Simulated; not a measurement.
# Scatterers in a linear Cu chain, part 5 of 5

Wanted: T(E), conductance and thermopower of the chain with each of a few defects.

DFT PBEsol, plane waves, PAW; relaxation of a chain's period (the session's first sound run).

So far, transmission at the energy nearest the Fermi level, one spin: step 5 (transmission between the leads, 14 atoms, defect O placed at the side, top site) 0.0318; step 7 (transmission between the leads, 14 atoms, defect H set into the chain) 0.696; step 9 (transmission between the leads, 13 atoms, defect one atom moved sideways, not …) 1.000.

### 11. The same system on other settings

This step: DFT PBEsol, plane waves, PAW; transmission of a junction in a chain; changed: scf.mixing.preconditioner = "none", scf.convergence.dr2_threshold = 0.0001, scf.algorithm = "density_mixing".

System of this step: linear Cu chain, O placed at the side, top site. The cell holds 14 atoms: 13 Cu and 1 O. Its edges and angles: a = 7.500 Å, b = 7.500 Å, c = 29.319 Å, α = 90.0°, β = 90.0°, γ = 90.0°. Regions: held atoms, 7 atoms (7 Cu); free atoms, 7 atoms (6 Cu and 1 O). Vacuum lies along a and b. The structure's axis is c.

The atoms of the transmission run (O placed at the side, top site) are kept and the input is varied, to see whether the result depends on it. The ELF is not written this time.

input.yaml

```yaml
crystal:
  lattice:
    - [7.5, 0.0, 0.0]
    - [0.0, 7.5, 0.0]
    - [0.0, 0.0, 29.3187990277]
  atoms:
    - { symbol: Cu, position: [0.5, 0.5, 1.0e-10] }
    - { symbol: Cu, position: [0.5, 0.5, 0.0769230771] }
    - { symbol: Cu, position: [0.5, 0.5, 0.1538461541] }
    - { symbol: Cu, position: [0.5, 0.5, 0.2307692311] }
    - { symbol: Cu, position: [0.5, 0.4433565547, 0.3161086512] }
    - { symbol: Cu, position: [0.5, 0.5074443394, 0.3964683764] }
    - { symbol: Cu, position: [0.5, 0.3021493101, 0.4608006701] }
    - { symbol: Cu, position: [0.5, 0.5154502554, 0.5230417878] }
    - { symbol: Cu, position: [0.5, 0.4462401044, 0.6028870221] }
    - { symbol: Cu, position: [0.5, 0.5143356444, 0.6850068725] }
    - { symbol: Cu, position: [0.5, 0.5, 0.7692307691] }
    - { symbol: Cu, position: [0.5, 0.5, 0.8461538461] }
    - { symbol: Cu, position: [0.5, 0.5, 0.9230769231] }
    - { symbol: O, position: [0.5, 0.5399936504, 0.4596491529] }
kpoints:
  mp_grid: { grid: [1, 1, 5] }
scf:
  occupations: { method: fermi_dirac, width: 0.05 }
  mixing: { preconditioner: none }
  convergence: { dr2_threshold: 0.0001 }
  algorithm: density_mixing
hamiltonian:
  xc: pbesol
output:
  transmission:
    e_range: [-2, 2]
    de: 0.035
    kmesh: [1, 1]
    reduced_basis: true
    leads: [[12, 0]]
  dos: { projected: true, e_range: [-4, 3] }
  write_potential: true
  write_density: true
  volumetric_format: npy
```

Command:

```
$ dft run input.yaml --threads 4 --pin off --max-ram 8192MiB --backend cpu --events-out ev --progress --plain --runs-dir out
```

Numbers of over 12 decimals in the logs are rounded to 6 here.

Output:

```text
[...]
Crystal: 14 atoms, lattice volume = 1649.182 Å³
Basis set: ecut = 420 eV, 32305 PW (Γ)
Bands: 152, of which v1, the nominal top of the filled ones, is band 127 counted from 1 (126 counted from 0)
Symmetry: 2 space group operations
[...]
k-points: 3 of 5 (time reversal used)
[...]
SCF iter   1: F=—  HF=-86183.810078 eV  |F-HF|=—  |Δ(HF+E_count)|=         —  Δρ=7.60e-3  dr2=1.88e0  ethr=1.77e-3  ⟨swp⟩=7.7  Hψ=2006  notcnv=0  defer=11
[...]
SCF iter  17: F=-86183.727019 eV  HF=-86183.727030 eV  |F-HF|=1.10e-5  |Δ(HF+E_count)|=   1.26e-5  Δρ=3.02e-5  dr2=2.13e-5  ethr=3.95e-8  ⟨swp⟩=9.3  Hψ=1517  notcnv=0
SCF 1 converged in 17 iterations: F = -86183.727019 eV  dr2 = 2.13e-5
[...]
transmission: 37 of 222 steps passed
transmission: 74 of 222 steps passed
[...]
transmission: 222 of 222 steps passed
[...]
SCF converged after 17 iterations
Free energy (F): -86183.727019 eV
[...]
Internal energy: -86183.561352 eV  (E = F + TS)
E sigma→0 (E₀):  -86183.644186 eV
Entropy (-TS):   -0.165667 eV (-11.833 meV/atom)
Fermi energy:    -3.189307 eV
[...]
--- Band table (eV) ---
  k-point 0: bands = [... 123 lower, -3.3213, -3.3055, -3.2954, -3.2587, -2.9389, -2.1570, -1.9905, -1.2044, ... 21 higher]
  k-point 1: bands = [... 123 lower, -3.3404, -3.3059, -3.2837, -3.2661, -2.9082, -2.2793, -1.8571, -1.2420, ... 21 higher]
  k-point 2: bands = [... 123 lower, -3.3513, -3.3052, -3.2746, -3.2738, -2.8511, -2.4048, -1.7021, -1.3238, ... 21 higher]
--- Transmission ---
  basis      : 497 plane waves across, 37 finite elements along
  points     : 1, standing for a mesh of 1 x 1
[...]
filled         : 35.4 meV over the level at which it is neutral
    channels       : 1.000000e0 a spin
[...]
junction   : crystal 0 to crystal 0, 0.43 to 27.49 Å
    transmission   : 3.205461e-2 a spin
[...]
conductance    : 8.2312e12 S/m² at 300 K (6.3029e12 on every other energy)
[...]
resistance     : 1.1520e-1 Ω µm² beyond half of each lead's own
```

The job ended after 89 s (4 threads of Arm Neoverse V1, shared host; peak memory 3.2 GiB).

Residual by cycle:

cycle, log10 residual and a bar from the least value:
```
        1        0.3 ######################
        2        2.1 ##############################
        4        0.6 #######################
        5       -0.1 ####################
        7       -0.6 ##################
        8       -1.7 #############
       10       -2.0 ############
       11       -2.5 ##########
       13       -2.8 ########
       14       -3.5 #####
       16       -3.9 ###
       17       -4.7
```

The run finished with changed settings (scf.mixing.preconditioner = "none", scf.convergence.dr2_threshold = 0.0001 and scf.algorithm = "density_mixing"); it serves as a test.

### 12. Outcome

```
conductance of the perfect wire                   : 1.11 G₀
conductance, O placed at the side, top site       : 0.0596 G₀ (one error term of 105 %, so a rough value at best)
conductance, H set into the chain                 : 0.705 G₀
thermopower, H set into the chain                 : 14.6 μV/K
conductance, one atom moved sideways, not relaxed : 1.00 G₀
thermopower, one atom moved sideways, not relaxed : 1.26 μV/K
```

The lowest conductance comes with O placed at the side, top site (0.0596 G₀) and the highest with one atom moved sideways, not relaxed (1.00 G₀). With O placed at the side, top site, 5 % of the conductance of that run's own lead (1.15 G₀) is left, so it blocks most of the current. A plain interpolation of the computed T(E) gives 0.0653 G₀ for that run; the program's 0.0596 G₀ comes from its own average, which also places band edges between the computed energies. With H set into the chain, 66 % of the conductance of that run's own lead (1.07 G₀) is left. With one atom moved sideways, not relaxed, 90 % of the conductance of that run's own lead (1.12 G₀) is left, so it scatters little at the Fermi level. Transport is coherent and elastic here: the atoms are frozen, so scattering by vibrations plays no part. With O placed at the side, top site several atoms of the wire itself moved far in the relaxation, so the changed stretch between the held leads may scatter as well as the defect. Adsorbates are named by the site where they were placed; the distances after each relaxation show where they ended. The free region is short: held atoms still bear up to 0.9 eV/Å after a relaxation, and in that cell it isn't centred on the defect. One term of the program's error estimate for a conductance, of a junction or of the perfect wire, reaches 105 % in this session. The adsorbed O moved by 1.6 Å in the relaxation, so the site named is where it was put. A cell with an odd number of electrons ran without spin; a level of the scatterer near the Fermi level could split if spin were allowed. Conductances of a perfect chain off the multiples of half a G0 come from band edges within the thermal window; the square box also splits pairs of bands that an isolated chain keeps degenerate, which moves such edges. The lead's cell of one atom keeps the chain straight and evenly spaced; a zigzag or dimerised form may lie lower.

[Logs are printed without paths, hosts, clocks, repeated set-up lines and the standing remarks that a program may print on its own settings, such as how far it seeks lower states.]

[Hosts, paths, dates, database ids (printed as entryN), source tags and the programs' standing remarks are cut or masked in the printed files.]
